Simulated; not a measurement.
## CdAgCl3 (model cell, started as cubic perovskite with Cd in the octahedra): a soft mode frozen in

Wanted: the energy along a soft mode of CdAgCl3 (model cell, started as cubic perovskite with Cd in the octahedra) and the structure at the end.

Method: DFT PBEsol, scalar-relativistic, plane waves, PAW.

The structure was built from a prototype and need not be the compound's stable phase.

**1. Set-up**

Symmetry: Pm-3m, No. 221, cubic system. Conventional cell: a = 5.059 Å, b = 5.059 Å, c = 5.059 Å, α = 90.00°, β = 90.00°, γ = 90.00°. Nearest to Ag lie 12 Cl at 3.58 Å. Cd has 6 Cl at 2.53 Å nearest. Cl has 2 Cd at 2.53 Å nearest. Farther neighbours and most contacts between anions are not listed.

**2. Phonons on a q mesh**

The cell comes from relaxations at this level that are not shown. Stability and thermal properties need the whole zone. Linear response on a 2×2×2 q mesh gives force constants as far as a supercell of that size would, and the tensors from the zone-centre run are typed in so that the long-range dipole term is interpolated apart.

input.yaml

```yaml
crystal:
  lattice:
    - [5.0585249677, 0.0, 0.0]
    - [0.0, 5.0585249677, 0.0]
    - [0.0, 0.0, 5.0585249677]
  atoms:
    - { symbol: Ag, position: [0.0, 0.0, 0.0] }
    - { symbol: Cd, position: [0.5, 0.5, 0.5] }
    - { symbol: Cl, position: [0.5, 0.5, 0.0] }
    - { symbol: Cl, position: [0.5, 0.0, 0.5] }
    - { symbol: Cl, position: [0.0, 0.5, 0.5] }
kpoints:
  mp_grid: { grid: [6, 6, 6] }
hamiltonian:
  xc: pbesol
scf:
  occupations: { method: fixed }
output:
  eigenvalues: true
phonons:
  method: dfpt
  qmesh: [2, 2, 2]
  temperatures: { t_max: 1000, t_step: 50 }
  qpath:
    path:
      - [[0.0, 0.0, 0.0], [0.0, 0.5, 0.0], [0.5, 0.5, 0.0], [0.0, 0.0, 0.0], [0.5, 0.5, 0.5], [0.0, 0.5, 0.0]]
      - [[0.5, 0.5, 0.5], [0.5, 0.5, 0.0]]
    npoints: 10
  non_analytic_term:
    high_frequency_dielectric_tensor: [[4.1296, 0.0, 0.0], [0.0, 4.1296, 0.0], [0.0, 0.0, 4.1296]]
    born_effective_charges:
      - { species: Ag, tensor: [[1.745, 0.0, 0.0], [0.0, 1.745, 0.0], [0.0, 0.0, 1.745]] }
      - { species: Cd, tensor: [[2.5865, 0.0, 0.0], [0.0, 2.5865, 0.0], [0.0, 0.0, 2.5865]] }
      - { species: Cl, tensor: [[-1.1142, 0.0, 0.0], [0.0, -1.1142, 0.0], [0.0, 0.0, -2.1031]] }
      - { species: Cl, tensor: [[-1.1142, 0.0, 0.0], [0.0, -2.1031, 0.0], [0.0, 0.0, -1.1142]] }
      - { species: Cl, tensor: [[-2.1031, 0.0, 0.0], [0.0, -1.1142, 0.0], [0.0, 0.0, -1.1142]] }
    source: "zone-centre run at this cell"
```

On the command line:

```sh
dft run input.yaml --threads 8 --pin off --max-ram 14336MiB --backend cpu --events-out ev --progress --plain --runs-dir out
```

Numbers of over 12 decimals in the logs are rounded to 6 here.

Log:

```text
Engine: dft, aarch64-unknown-linux-gnu
Pseudopotentials: kind: paw
Pseudopotential: Ag, paw, valence charge 19, recommended cutoff 420 eV (normal), Ag.paw
Pseudopotential: Cd, paw, valence charge 20, recommended cutoff 420 eV (normal), Cd.paw
Pseudopotential: Cl, paw, valence charge 7, recommended cutoff 420 eV (normal), Cl.paw
Functional definition: PBEsol
  exchange = pbesol_x
  correlation = pbesol_c
Crystal: 5 atoms, lattice volume = 129.441 Å³
Basis set: ecut = 420 eV, 2517 PW (Γ), exchange–correlation on 72×72×72 points (8 copies of the dense FFT grid, shifted against one another)
Bands: 36, of which v1, the nominal top of the filled ones, is band 30 counted from 1 (29 counted from 0)
Symmetry: 48 space group operations
k-points: 20 of 216
Non-local potential: Ag, projectors of the file, l = 0: 3, l = 1: 2, l = 2: 2, l = 3: 1
Non-local potential: Cd, projectors of the file, l = 0: 3, l = 1: 2, l = 2: 2, l = 3: 1
Non-local potential: Cl, projectors of the file, l = 0: 2, l = 1: 2, l = 2: 2
PAW form: soft (Blöchl's): semilocal exchange-correlation on the pseudo side does not see the compensation charge
PAW frozen core: Ag, regenerated for the run's functional, and the local potential with it (the file was generated under x = pbe(κ = 0.804, μ = 0.219515), c = pbe(β = 0.066725))
PAW frozen core: Cd, regenerated for the run's functional, and the local potential with it (the file was generated under x = pbe(κ = 0.804, μ = 0.219515), c = pbe(β = 0.066725))
PAW frozen core: Cl, regenerated for the run's functional, and the local potential with it (the file was generated under x = pbe(κ = 0.804, μ = 0.219515), c = pbe(β = 0.066725))
PAW one-centre angular grid: Ag, 590 points (default); XC on 64 Gauss nodes
PAW one-centre angular grid: Cd, 590 points (default); XC on 64 Gauss nodes
PAW one-centre angular grid: Cl, 110 points (default); XC on 64 Gauss nodes
Initial density: superposition of atomic densities (neutral atoms: chi_scale 0, normalization atom), corrected by the library's trained network
Initial wavefunctions: pseudopotential atomic-orbital guess
Functional: x = pbesol(κ = 0.804, μ = 0.123457), c = pbesol(β = 0.046)
SCF iter   1: F=—  HF=-18890.973292 eV  |F-HF|=—  |Δ(HF+E_count)|=         —  Δρ=5.07e-3  dr2=4.12e-2  ethr=1.77e-3  ⟨swp⟩=4.6  Hψ=2449  notcnv=0  defer=70
preconditioner: auto → Resta (q_TF=auto, 2.400 Å⁻¹)  ε∞=5.2  [insulator: Δε(μ)=1.115 eV  Ē_g=10.538 eV  n_scr=26 (ndim 8)  ℏωp=21.6 eV  f_vac=0.057  ε∞_Penn≈5.2]
SCF iter   2: F=—  HF=-18890.962724 eV  |F-HF|=—  |Δ(HF+E_count)|=   1.06e-2  Δρ=2.03e-3  dr2=7.20e-3  ethr=6.87e-5  ⟨swp⟩=2.0  Hψ=1144  notcnv=0  defer=76
SCF iter   3: F=—  HF=-18890.960871 eV  |F-HF|=—  |Δ(HF+E_count)|=   1.85e-3  Δρ=5.99e-4  dr2=6.78e-4  ethr=1.20e-5  ⟨swp⟩=2.0  Hψ=1145  notcnv=0  defer=76
SCF iter   4: F=—  HF=-18890.960815 eV  |F-HF|=—  |Δ(HF+E_count)|=   5.66e-5  Δρ=2.35e-4  dr2=8.32e-5  ethr=1.13e-6  ⟨swp⟩=2.0  Hψ=889  notcnv=0  defer=62
SCF iter   5: F=—  HF=-18890.960830 eV  |F-HF|=—  |Δ(HF+E_count)|=   1.55e-5  Δρ=4.69e-5  dr2=2.88e-6  ethr=1.39e-7  ⟨swp⟩=2.0  Hψ=1070  notcnv=0  defer=29
SCF iter   6: F=—  HF=-18890.960849 eV  |F-HF|=—  |Δ(HF+E_count)|=   1.82e-5  Δρ=2.09e-5  dr2=4.89e-7  ethr=4.80e-9  ⟨swp⟩=2.0  Hψ=1218  notcnv=0  defer=26
SCF iter   7: F=—  HF=-18890.960848 eV  |F-HF|=—  |Δ(HF+E_count)|=   6.48e-8  Δρ=4.54e-6  dr2=2.99e-8  ethr=8.15e-10  ⟨swp⟩=2.1  Hψ=1177  notcnv=0  defer=26
SCF iter   8: F=—  HF=-18890.960848 eV  |F-HF|=—  |Δ(HF+E_count)|=   1.69e-8  Δρ=1.01e-6  dr2=1.02e-9  ethr=4.98e-11  ⟨swp⟩=2.0  Hψ=1094  notcnv=0  defer=26
SCF iter   9: F=—  HF=-18890.960848 eV  |F-HF|=—  |Δ(HF+E_count)|=  9.24e-10  Δρ=2.46e-7  dr2=7.32e-11  ethr=1.70e-12  ⟨swp⟩=2.0  Hψ=1029  notcnv=0  defer=26
SCF iter  10: F=-18890.960848 eV  HF=-18890.960848 eV  |F-HF|=3.64e-12  |Δ(HF+E_count)|=  8.37e-11  Δρ=4.98e-8  dr2=4.28e-12  ethr=1.00e-12  ⟨swp⟩=12.2  Hψ=3836  notcnv=0
SCF 1 converged in 10 iterations: F = -18890.960848 eV  dr2 = 4.28e-12
  greatest PAW one-centre occupation: 1.000 electrons in one spin orbital (limit 2), on the Ag atom at site 0 (counted from 0), in its partial waves of l = 0
NSCF: frozen V_eff on 20 k-points
NSCF: frozen V_eff on 64 k-points
DFPT response loops at q = (0, 0, 0) (fractional): preconditioner auto → Resta (q_TF=auto, 2.400 Å⁻¹)  ε∞=7.3 (no band partly filled); β = 1.00, the filter's whole step (`scf.mixing.beta` (0.50) is not read by the response loops at its default; to damp them type it under 1.00, their step now; it binds the ground state too); Broyden in place of MSR1
NSCF: frozen V_eff on 128 k-points
DFPT response loops at q = (0, 0, -0.5) (fractional): mixed as the last ones told, above
NSCF: frozen V_eff on 128 k-points
DFPT response loops at q = (0, -0.5, -0.5) (fractional): mixed as the last ones told, above
NSCF: frozen V_eff on 128 k-points
DFPT response loops at q = (-0.5, -0.5, -0.5) (fractional): mixed as the last ones told, above
SCF converged after 10 iterations
Free energy (F): -18890.960848 eV
Harris-Foulkes:  -18890.960848 eV  (|F-HF|=3.64e-12)
Internal energy: -18890.960848 eV  (E = F + TS)
E sigma→0 (E₀):  -18890.960848 eV
Fermi energy:    4.457435 eV
--- Per-component energies (eV) ---
  E_band       = -1006.738683
  E_kinetic    = 1514.097642
  E_local      = -8257.483140  (includes V_loc(G=0)·N_el)
  E_nonlocal   = 214.090261
  E_hartree    = 3643.578405
  E_xc         = -671.265440
  E_vxc        = -811.677792  (∫ρ·V_xc dr)
  E_paw        = -9780.526086  (= ΣΔE_a)
  E_vpaw       = -952.923068  (= ΣTr[D̂ρ^β])
  E_aug_tail   = 0.000598  (compensation charges beyond the density's cutoff)
  E_ewald      = -5554.353083
  E_core_change = 0.899995  (= ΣΔE_core)
  E_smearing   = -0.000000  (= −TS)
  E_closure    = 0.000000  (closes the sum)
  Σ components = -18890.960848   (vs F -18890.960848, Δ=0.00e0)
--- Band table (eV; the first three rows and the last of 20) ---
  k-point 0: bands = [... 26 lower, 3.2720, 3.3914, 3.3914, 3.3914, 5.5780, 6.3164, 12.5729, 12.5729, ... 2 higher]
  k-point 1: bands = [... 26 lower, 3.2675, 3.3085, 3.4050, 3.4050, 5.9409, 6.8926, 11.4883, 12.3735, ... 2 higher]
  k-point 2: bands = [... 26 lower, 3.1580, 3.3689, 3.5063, 3.5063, 6.6668, 8.2456, 10.2265, 11.8653, ... 2 higher]
  k-point 19: bands = [... 26 lower, 3.9810, 3.9810, 4.4574, 4.4574, 6.0540, 10.7709, 10.7709, 10.7709, ... 2 higher]
--- Phonons (Γ-DFPT): 4 representative perturbations + reference (Σ response iterations 12) ---
  ASR residual: 4.514e-5 → 0.000e0 eV/Å²; symmetrization residual: 1.368e-5 eV/Å²
  ASR residual per site (eV/Å²): 4.12e-5 4.51e-5 1.80e-5 1.80e-5 1.80e-5
  Γ frequencies (cm⁻¹): -94.62 -94.62 -94.62 -86.85 -86.85 -86.85 0.00 0.00 0.00 51.13 51.13 51.13 292.66 292.66 292.66
--- Phonons (arbitrary-q DFPT): 4 irreducible q on the 2×2×2 mesh ---
  q = [0.0000, 0.0000, 0.0000] (star 1, of the zone-centre solve; hermiticity 2.93e-6, symmetrization 4.27e-12): -94.62 -94.62 -94.62 -86.85 -86.85 -86.85 -0.00 -0.00 0.00 51.13 51.13 51.13 292.66 292.66 292.66
  q = [0.0000, 0.0000, -0.5000] (star 3, 9 solved perturbations in 504 linear systems a pass and spin channel, the states on 64 of 216 k-point pairs; hermiticity 2.47e-6, symmetrization 4.14e-12): -86.84 -86.84 -81.79 -79.87 -79.87 -28.81 16.98 16.98 46.81 46.81 69.36 145.88 288.47 292.50 292.50
  q = [0.0000, -0.5000, -0.5000] (star 3, 9 solved perturbations in 504 linear systems a pass and spin channel, the states on 64 of 216 k-point pairs; hermiticity 5.69e-6, symmetrization 9.85e-13): -125.82 -89.39 -89.39 -68.00 -68.00 -55.24 53.14 55.16 55.16 93.82 145.77 145.77 198.83 292.75 315.49
  q = [-0.5000, -0.5000, -0.5000] (star 1, 4 solved perturbations in 184 linear systems a pass and spin channel, the states on 64 of 216 k-point pairs; hermiticity 1.36e-6, symmetrization 6.11e-12): -126.08 -126.08 -126.08 -79.24 -79.24 -79.24 99.06 99.06 99.06 145.80 145.80 145.80 198.13 198.13 336.03
  sum rule: each row above includes the acoustic sum rule's correction from the zone centre's row sums; it moved no ω² by more than (0.37 cm⁻¹)²
  mesh force constants: q→R imaginary residual 4.13e-18; ASR residual 4.514e-5 → 0.000e0 eV/Å²; symmetrization residual 7.994e-15 eV/Å²
  interpolated dispersion: 63 rows × 15 modes
  density of states and harmonic sums: on the 12×12×12 q-mesh, interpolated from the force constants of a 2×2×2 supercell (with the dipole–dipole term of supplied tensors)
  largest difference from the sums on the solved wave vectors: F 7.91e-3 eV, S 3.50e-5 and C_V 2.55e-5 eV/K
  zero-point energy: 0.081868 eV/cell   skipped modes (ω ≤ 0): 514, of them read as no rigid motion or as one in doubt: 511 (6.076e0 modes/cell left out, lowest -126.08 cm⁻¹)   left out of the sums: 4.05e-1 of the cell's modes: C_V's classical limit lies that fraction below 3 k_B per atom; for a crystal, a wire or a layer, F and S can be off by more, and a phonons.interpolated_qmesh denser along its periods is the remedy for the sampling
```

The job ended after 69 s (8 threads of Arm Neoverse V2, shared host; peak memory 1.2 GiB; 8.7 min of CPU time).

In the SCF lines HF is the Harris–Foulkes energy and dr2 the Hartree energy of the density residual, in eV; the loop may stop once dr2 is under the threshold and the program's other checks hold. Hψ counts applications of the Hamiltonian.

Numbers from this step:

* gap on the k-mesh: 1.121 eV
* volume per atom: 25.89 Å³
* sum-rule residual before enforcement: 4.51e-5 eV/Å²
* lowest frequency on the path: -126.1 cm⁻¹
* point group: m-3m
* highest frequency on the path or at a solved wavevector: 336.0 cm⁻¹
* highest optical mode at the zone centre (no LO-TO term): 292.7 cm⁻¹
* lowest optical zone-centre mode: -94.62 cm⁻¹
* lowest mode on the q mesh (acoustic modes at Γ apart): -126.1 cm⁻¹

Frequencies (cm⁻¹) solved at each irreducible wavevector; negative means imaginary. Frequencies by wavevector, by row:

```
q in reciprocal lattice units  star  mode 1  mode 2  mode 3  mode 4  mode 13  mode 14  mode 15
                        0 0 0     1   -94.6   -94.6   -94.6   -86.8    292.7    292.7    292.7
                     0 0 -0.5     3   -86.8   -86.8   -81.8   -79.9    288.5    292.5    292.5
                  0 -0.5 -0.5     3  -125.8   -89.4   -89.4     -68    198.8    292.8    315.5
               -0.5 -0.5 -0.5     1  -126.1  -126.1  -126.1   -79.2    198.1    198.1      336
```

Interpolated from a 2×2×2 q mesh, with the LO-TO term (at Γ the limit along the path; where Γ stands inside the path, tables give the limit on arrival). Phonon branches along the path, in cm⁻¹:

```
    point  branch 1  branch 2  branch 3  branch 4  branch 12  branch 13  branch 14  branch 15
        Γ       -95       -95       -87       -87         85        293        293        316
  halfway       -91       -91       -84       -83        108        293        293        304
        X       -87       -87       -82       -80        146        288        292        292
  halfway      -112       -86       -85       -81        146        237        293        315
        M      -126       -89       -89       -68        146        199        293        316
  halfway      -106       -90       -87       -78        113        259        293        318
        Γ       -95       -95       -87       -87         85        293        293        316
  halfway      -106      -102      -102       -76        116        258        258        331
        R      -126      -126      -126       -79        146        198        198        336
  halfway      -114      -109      -101       -78        146        228        256        331
        X       -87       -87       -82       -80        146        288        292        292
jump to R      -126      -126      -126       -79        146        198        198        336
  halfway      -126      -111      -111       -78        146        198        244        333
        M      -126       -89       -89       -68        146        199        293        316
```

Symmetry leaves 4 wavevectors to solve. The lowest mode among them, the acoustic zeros apart, lies at q = (-0.5, -0.5, -0.5) and is imaginary, 126.1i cm⁻¹, so the energy falls along it.

**3. The mode frozen in, largest atomic shift 0 Å**

The mode followed lies at q = (-0.5, -0.5, -0.5) with frequency 126.1i cm⁻¹ and is 3-fold degenerate, the softest among the wavevectors solved. At small amplitude the distorted cell has space group no. 140 by a symmetry search on the positions. The undistorted cell that holds it gives the zero of energy on the same k mesh.

System of this step: CdAgCl3 (model cell, started as cubic perovskite with Cd in the octahedra). The structure is cubic, space group Pm-3m (No. 221). The conventional cell has a = 5.059 Å, b = 5.059 Å, c = 5.059 Å, α = 90.00°, β = 90.00°, γ = 90.00°. Ag has 12 Cl at 3.58 Å nearest. Cd has 6 Cl at 2.53 Å nearest. Nearest to Cl lie 2 Cd at 2.53 Å. Farther neighbours and most contacts between anions are not listed.

input.yaml

```yaml
crystal:
  lattice:
    - [5.0585249677, 5.0585249677, 0.0]
    - [5.0585249677, 0.0, 5.0585249677]
    - [5.0585249677, 0.0, -5.0585249677]
  atoms:
    - { symbol: Ag, position: [0.0, 0.0, 0.0] }
    - { symbol: Ag, position: [0.0, 0.5, 0.5] }
    - { symbol: Cd, position: [0.5, 0.25, 0.75] }
    - { symbol: Cd, position: [0.5, 0.75, 0.25] }
    - { symbol: Cl, position: [0.5, 0.0, 0.0] }
    - { symbol: Cl, position: [0.5, 0.5, 0.5] }
    - { symbol: Cl, position: [0.0, 0.5, 0.0] }
    - { symbol: Cl, position: [0.0, 0.0, 0.5] }
    - { symbol: Cl, position: [0.5, 0.0, 0.5] }
    - { symbol: Cl, position: [0.5, 0.5, 1.0] }
kpoints:
  mp_grid: { grid: [6, 6, 6] }
hamiltonian:
  xc: pbesol
scf:
  occupations: { method: gaussian, width: 0.02 }
output:
  forces: true
  stress: true
  eigenvalues: true
```

Log:

```text
[...]
Crystal: 10 atoms, lattice volume = 258.882 Å³
Basis set: ecut = 420 eV, 5029 PW (Γ), exchange–correlation on 96×96×96 points (8 copies of the dense FFT grid, shifted against one another)
Bands: 72, of which v1, the nominal top of the filled ones, is band 60 counted from 1 (59 counted from 0)
Symmetry: 96 space group operations
[...]
k-points: 16 of 216
[...]
k-point 0: bands = [... 56 lower, 3.9809, 3.9809, 4.4573, 4.4573, 5.5781, 6.0540, 6.3164, 10.7708, ... 5 higher]
  k-point 1: bands = [... 56 lower, 3.8938, 3.9271, 4.2563, 4.2563, 5.8596, 6.2392, 6.7339, 10.4650, ... 5 higher]
  k-point 2: bands = [... 56 lower, 3.6098, 3.7857, 3.9979, 3.9979, 6.4329, 6.6590, 7.6820, 9.7459, ... 5 higher]
  k-point 15: bands = [... 56 lower, 3.5720, 3.5777, 3.8854, 4.1033, 7.1611, 7.1879, 9.4287, 9.8618, ... 5 higher]
[key lines of the parts left out:]
SCF converged after 7 iterations
Free energy (F): -37781.921723 eV
Fermi energy:    5.017822 eV
P = ⅓ Tr σ = -0.0085 GPa (-0.085 kbar)
```

The job ended after 1.8 s (8 threads; peak memory 1.1 GiB; 12 s of CPU time).

This step gave:

```
pressure                         : -0.008544 GPa
energy from the undistorted cell : 0 meV/atom
```

At this level the gap is 1.12 eV on the k-mesh of the self-consistent run, which can miss the band edges.

**4. The mode frozen in, largest atomic shift 0.6 Å**

The atoms are moved along the unstable eigenvector, the largest shift by 0.6 Å, with the cell fixed.

input.yaml, as its differences from that of step 3:

```diff
@@ -10,8 +10,8 @@
     - { symbol: Cd, position: [0.5, 0.75, 0.25] }
-    - { symbol: Cl, position: [0.5, 0.0, 0.0] }
-    - { symbol: Cl, position: [0.5, 0.5, 0.5] }
+    - { symbol: Cl, position: [0.5, -0.0593058257, -0.0593058257] }
+    - { symbol: Cl, position: [0.5, 0.5593058257, 0.5593058257] }
     - { symbol: Cl, position: [0.0, 0.5, 0.0] }
     - { symbol: Cl, position: [0.0, 0.0, 0.5] }
-    - { symbol: Cl, position: [0.5, 0.0, 0.5] }
-    - { symbol: Cl, position: [0.5, 0.5, 1.0] }
+    - { symbol: Cl, position: [0.5, 0.0593058257, 0.4406941743] }
+    - { symbol: Cl, position: [0.5, 0.4406941743, 1.0593058257] }
 kpoints:
```

Log:

```text
[...]
Crystal: 10 atoms, lattice volume = 258.882 Å³
Basis set: ecut = 420 eV, 5029 PW (Γ), exchange–correlation on 96×96×96 points (8 copies of the dense FFT grid, shifted against one another)
Bands: 72, of which v1, the nominal top of the filled ones, is band 60 counted from 1 (59 counted from 0)
Symmetry: 16 space group operations
[...]
k-points: 30 of 216
[...]
k-point 0: bands = [... 56 lower, 3.9009, 3.9009, 3.9919, 4.2397, 5.8191, 6.7682, 6.8596, 10.7113, ... 5 higher]
  k-point 1: bands = [... 56 lower, 3.8334, 3.8479, 3.8884, 4.0666, 6.2103, 6.9411, 6.9677, 10.3463, ... 5 higher]
  k-point 2: bands = [... 56 lower, 3.5860, 3.6035, 3.7631, 3.8819, 6.8785, 7.2203, 7.5443, 9.4857, ... 5 higher]
  k-point 29: bands = [... 56 lower, 3.5791, 3.5917, 3.5917, 3.9624, 7.4037, 7.5807, 9.0710, 10.1127, ... 5 higher]
[key lines of the parts left out:]
SCF converged after 7 iterations
Free energy (F): -37782.988860 eV
Fermi energy:    5.029404 eV
P = ⅓ Tr σ = -2.0093 GPa (-20.093 kbar)
```

The job ended after 3 s (8 threads; peak memory 1.2 GiB).

Numbers from this step:

```
pressure                         : -2.009 GPa
gap on the k-mesh                : 1.579 eV
energy from the undistorted cell : -106.7 meV/atom
```

The energy, extrapolated to zero smearing, is -106.71 meV/atom against the undistorted cell.

The run ends at a pressure of -2.01 GPa, with forces up to 0.61 eV/Å.

**5. Energy along the mode, all amplitudes (two of the runs are shown above)**

An imaginary frequency means negative curvature, so the energy should fall and then rise again as anharmonic terms take over.

This step gave:

```
depth at the lowest point sampled  : 106.7 meV/atom
largest atomic shift at that point : 0.6 Å
```

Table of energy from the parent by largest atomic shift:

```
largest atomic shift (Å)  energy from the parent (meV/atom)
                   0.000                                  0
                   0.040                             -0.662
                   0.080                              -2.63
                   0.140                              -7.95
                   0.220                              -19.1
                   0.320                              -38.2
                   0.450                              -68.9
                   0.600                               -107
```

Displacement at unit largest shift by atom:

```
atom  x (Å)  y (Å)  z (Å)  size
 Ag1   0.00   0.00   0.00  0.00
 Ag2   0.00   0.00   0.00  0.00
 Cd3   0.00   0.00   0.00  0.00
 Cd4   0.00   0.00   0.00  0.00
 Cl5  -1.00   0.00   0.00  1.00
 Cl6   1.00   0.00   0.00  1.00
 Cl7   0.00   0.00   0.00  0.00
 Cl8   0.00   0.00   0.00  0.00
 Cl9   0.00   0.00   1.00  1.00
Cl10   0.00   0.00  -1.00  1.00
```

The lowest of the steps tried is the last one, at 0.6 Å, 107 meV/atom below the parent; the bottom of the well need not coincide with a step.

(Part 1 of 3 ends here.)

[Logs are printed without paths, hosts, clocks, repeated set-up lines and the standing remarks that a program may print on its own settings, such as how far it seeks lower states.]

[Hosts, paths, dates, database ids (printed as entryN), source tags and the programs' standing remarks are cut or masked in the printed files.]
